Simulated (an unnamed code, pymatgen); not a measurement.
# Powder patterns of TiZnCu with pymatgen

Aim: the powder lines of TiZnCu, from the structure by a short script. A made-up structure: cell and coordinates come from a PBEsol relaxation of a made-up starting structure.

Library: pymatgen 2026.9.24; kinematic powder X-ray diffraction, neutral independent atoms without anomalous dispersion, Lorentz-polarisation factor of an unpolarised beam without monochromator. For the neutron runs: kinematic powder neutron diffraction, constant wavelength, bound coherent scattering lengths of natural elements, Lorentz factor 1/(sin² θ cos θ), nuclear scattering alone.

## Run 1: Cu Kα1 X-rays, λ = 1.54056 Å

Contents of sample.cif:

```cif
data_sample
_cell_length_a 4.29576
_cell_length_b 4.29576
_cell_length_c 5.17419
_cell_angle_alpha 90.0000
_cell_angle_beta 90.0000
_cell_angle_gamma 120.0000
_space_group_name_H-M_alt 'P6_3/mmc'
_space_group_IT_number 194
loop_
_space_group_symop_operation_xyz
  'x,y,z'
  '-x,-y,-z'
  'x-y,x,z+1/2'
  '-x+y,-x,-z+1/2'
  '-y,x-y,z'
  'y,-x+y,-z'
  '-x,-y,z+1/2'
  'x,y,-z+1/2'
  '-x+y,-x,z'
  'x-y,x,-z'
  'y,-x+y,z+1/2'
  '-y,x-y,-z+1/2'
  '-y,-x,-z+1/2'
  'y,x,z+1/2'
  '-x,-x+y,-z'
  'x,x-y,z'
  '-x+y,y,-z+1/2'
  'x-y,-y,z+1/2'
  'y,x,-z'
  '-y,-x,z'
  'x,x-y,-z+1/2'
  '-x,-x+y,z+1/2'
  'x-y,-y,-z'
  '-x+y,y,z'
loop_
_atom_site_label
_atom_site_type_symbol
_atom_site_fract_x
_atom_site_fract_y
_atom_site_fract_z
_atom_site_occupancy
  Zn1 Zn 0.333333 0.666667 0.750000 1
  Cu1 Cu 0.000000 0.000000 0.000000 1
  Ti1 Ti 0.333333 0.666667 0.250000 1
```

run.py:

```python
from pymatgen.analysis.diffraction.xrd import XRDCalculator
from pymatgen.io.cif import CifParser

s = CifParser("sample.cif", occupancy_tolerance=1.01).parse_structures(primitive=False)[0]
print(s.composition.formula, "|", len(s), "sites | density %.3f g/cm^3" % s.density)
calc = XRDCalculator(wavelength="CuKa1", debye_waller_factors={"Zn": 1.06, "Cu": 0.92, "Ti": 0.92})
pat = calc.get_pattern(s, two_theta_range=(10, 80))
rows = sorted(zip(pat.y, pat.x, pat.d_hkls, pat.hkls), key=lambda r: -r[0])[:25]
print("the strongest lines\n     I   2theta       d  hkl")
for i, tt, d, hkls in rows:
    print("%6.1f %8.3f %7.4f  " % (i, tt, d) + " ".join("(" + " ".join(map(str, h["hkl"])) + ")x%d" % h["multiplicity"] for h in hkls))
```

```console
$ python run.py
```

```text
Ti2 Zn2 Cu2 | 6 sites | density 7.102 g/cm^3
the strongest lines
     I   2theta       d  hkl
 100.0   42.031  2.1479  (2 -1 -1 0)x6
  90.4   42.527  2.1240  (1 0 -1 2)x12
  25.3   61.332  1.5103  (2 0 -2 2)x12
  22.0   77.143  1.2354  (3 -1 -2 2)x24
  11.9   76.801  1.2401  (3 0 -3 0)x6
   6.5   29.549  3.0205  (1 0 -1 1)x12
   5.1   55.564  1.6526  (2 -1 -1 2)x12
   4.7   73.094  1.2935  (0 0 0 4)x2
   4.1   34.644  2.5871  (0 0 0 2)x2
   1.3   52.214  1.7504  (2 0 -2 1)x12
   1.2   23.899  3.7202  (1 0 -1 0)x6
   1.0   69.176  1.3569  (3 -1 -2 1)x24
   0.9   58.980  1.5648  (1 0 -1 3)x12
   0.4   75.042  1.2647  (2 0 -2 3)x12
   0.2   48.926  1.8601  (2 0 -2 0)x6
   0.1   66.433  1.4061  (3 -1 -2 0)x12
   0.1   78.166  1.2218  (1 0 -1 4)x12
```

Run time: 1.4 s on 4 threads of Arm Neoverse V2 (shared host), peak memory 0.16 GiB.

17 lines are printed; the strongest is 110 at 42.03° (d = 2.148 Å).

## Run 2: neutrons of λ = 1.225 Å

run.py:

```python
from pymatgen.analysis.diffraction.neutron import NDCalculator
from pymatgen.io.cif import CifParser

s = CifParser("sample.cif", occupancy_tolerance=1.01).parse_structures(primitive=False)[0]
print(s.composition.formula, "|", len(s), "sites | density %.3f g/cm^3" % s.density)
calc = NDCalculator(wavelength=1.225, debye_waller_factors={"Zn": 0.64, "Cu": 0.5, "Ti": 0.74})
pat = calc.get_pattern(s, two_theta_range=(10, 80))
from math import pi
print("  2theta        Q        d        I  hkl")
for tt, d, i, hkls in zip(pat.x, pat.d_hkls, pat.y, pat.hkls):
    if i >= 2:
        print(f"{tt:8.3f} {2 * pi / d:8.4f} {d:8.4f} {i:8.2f}  " + " ".join("(" + " ".join(map(str, h["hkl"])) + ")x%d" % h["multiplicity"] for h in hkls))
```

```console
$ python run.py
```

```text
Ti2 Zn2 Cu2 | 6 sites | density 7.102 g/cm^3
  2theta        Q        d        I  hkl
  18.953   1.6889   3.7202    53.56  (1 0 -1 0)x6
  23.399   2.0802   3.0205   100.00  (1 0 -1 1)x12
  27.390   2.4287   2.5871     5.92  (0 0 0 2)x2
  33.137   2.9253   2.1479    40.41  (2 -1 -1 0)x6
  33.521   2.9582   2.1240    62.22  (1 0 -1 2)x12
  38.450   3.3778   1.8601    13.25  (2 0 -2 0)x6
  40.964   3.5895   1.7504    32.62  (2 0 -2 1)x12
  43.510   3.8021   1.6526    14.36  (2 -1 -1 2)x12
  46.088   4.0155   1.5648    25.81  (1 0 -1 3)x12
  47.852   4.1603   1.5103    31.22  (2 0 -2 2)x12
  51.647   4.4685   1.4061    15.04  (3 -1 -2 0)x12
  53.666   4.6305   1.3569    38.24  (3 -1 -2 1)x24
  56.524   4.8573   1.2935     4.84  (0 0 0 4)x2
  57.933   4.9680   1.2647    16.48  (2 0 -2 3)x12
  59.197   5.0668   1.2401    13.33  (3 0 -3 0)x6
  59.442   5.0858   1.2354    41.66  (3 -1 -2 2)x24
  60.174   5.1426   1.2218    11.34  (1 0 -1 4)x12
  66.423   5.6188   1.1183     6.55  (3 0 -3 2)x12
  67.111   5.6702   1.1081    21.32  (2 -1 -1 4)x12
  68.390   5.7653   1.0898    24.05  (3 -1 -2 3)x24
  69.546   5.8506   1.0739    10.03  (4 -2 -2 0)x6
  70.443   5.9164   1.0620     8.59  (2 0 -2 4)x12
  72.828   6.0895   1.0318     8.13  (4 -1 -3 0)x12
  74.502   6.2094   1.0119    20.59  (4 -1 -3 1)x24
  75.810   6.3022   0.9970     9.98  (1 0 -1 5)x12
  76.270   6.3347   0.9919     5.19  (4 -2 -2 2)x12
  79.448   6.5559   0.9584    25.41  (4 -1 -3 2)x24
```

Time and hardware: 1.3 s on 4 threads of Arm Neoverse V2, with other jobs on the host, peak memory 0.16 GiB.

27 lines are printed; the strongest is 101 at 23.40° (d = 3.021 Å).

**Reading.** The cell of run 1 is hexagonal, P6_3/mmc. In the true structure no condition holds for general hkl: the lattice is primitive. Further conditions: hhl: l=2n (conditions on zones mark glide planes, those on rows screw axes). Absences alone leave P31c, P-31c, P6_3mc, P-62c and P6_3/mmc; intensities must choose among them. pymatgen writes hexagonal indices with four numbers and prints one member of each family of equal d, which need not be the member that the centring allows; its multiplicities count absent members too.

[Logs are printed without paths, hosts, clocks, repeated set-up lines and the standing remarks that a program may print on its own settings, such as how far it seeks lower states.]

[A formula made up here can match a known compound.]
